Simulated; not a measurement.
Records of electronic-structure calculations.

**LiPbBr3 (model cell, started as cubic perovskite with Pb in the octahedra): from the cell to its phonons**

It takes space group Pm-3m (No. 221, cubic). The conventional cell has a = 5.749 Å, b = 5.749 Å, c = 5.749 Å, α = 90.00°, β = 90.00°, γ = 90.00°. Nearest to Li lie 12 Br at 4.07 Å. Nearest to Pb lie 6 Br at 2.87 Å. Br has 2 Pb at 2.87 Å nearest. Farther neighbours and most contacts between anions are not listed.

```xyz
5
Lattice="5.7492 0.0000 0.0000 0.0000 5.7492 0.0000 0.0000 0.0000 5.7492" Properties=species:S:1:pos:R:3 pbc="T T T"
Li    0.0000    0.0000    0.0000
Pb    2.8746    2.8746    2.8746
Br    2.8746    2.8746    0.0000
Br    2.8746    0.0000    2.8746
Br    0.0000    2.8746    2.8746
```

```yaml
method: DFT LDA, scalar-relativistic, plane waves, PAW; PAW set soft_1
program: unnamed code
settings_of_one_run: cutoff 420 eV, 8×8×8 k-mesh, 2×2×2 q-mesh, fixed occupations, PAW set soft 1
cost: 2 runs, 7.5 min in all on 4 threads of Arm Neoverse V1, shared host (the runs of this entry)
notes: The structure was built from a prototype and need not be the compound’s stable phase. In doubt: the program warns that the response may not be converged on this k-mesh (in some of the runs), which bears on the force constants and all frequencies. The program’s warnings: vibrations at or below zero. Spin-orbit coupling is left out, which can matter for the heavy elements here. The PAW files were made for PBE and serve the other functionals too. The starting cell was built on a prototype and not taken from a measurement, so the phase need not exist. With the macroscopic field of the longitudinal modes the top of the zone-centre spectrum lies at 192 cm⁻¹, against 124 cm⁻¹ without it. In at least one run the field response is not settled by the k meshes in reach, so its dielectric tensor, Born charges and longitudinal modes are rough. These are harmonic frequencies at zero temperature: anharmonic shifts, linewidths and thermal expansion are left out.
space_group_within_0p01_a: Pm-3m
volume_per_atom: 38.0 Å³
gap_on_the_k_mesh: 0.956 eV
highest_optical_mode_at_the_zone_centre_no_lo_to_term: 124 cm⁻¹
top_of_the_zone_centre_spectrum_with_the_field: 192 cm⁻¹
lowest_optical_zone_centre_mode: -162 cm⁻¹
lowest_mode_on_the_q_mesh_acoustic_modes_at_gamma_apart: -162 cm⁻¹
highest_frequency_on_the_path_or_at_a_solved_wavevector: 192 cm⁻¹
imaginary_modes_on_the_2x2x2_q_mesh: yes
```

Modes are clearly imaginary (beyond 10i cm⁻¹) at 4 of the 4 irreducible wavevectors, most at Γ (161.7i cm⁻¹), so this structure is not a minimum of the energy. Without the field, the optical modes at Γ span -162 to 124 cm⁻¹ (negative means imaginary).

[Logs are printed without paths, hosts, clocks, repeated set-up lines and the standing remarks that a program may print on its own settings, such as how far it seeks lower states.]

[Hosts, paths, dates, database ids (printed as entryN), source tags and the programs' standing remarks are cut or masked in the printed files.]
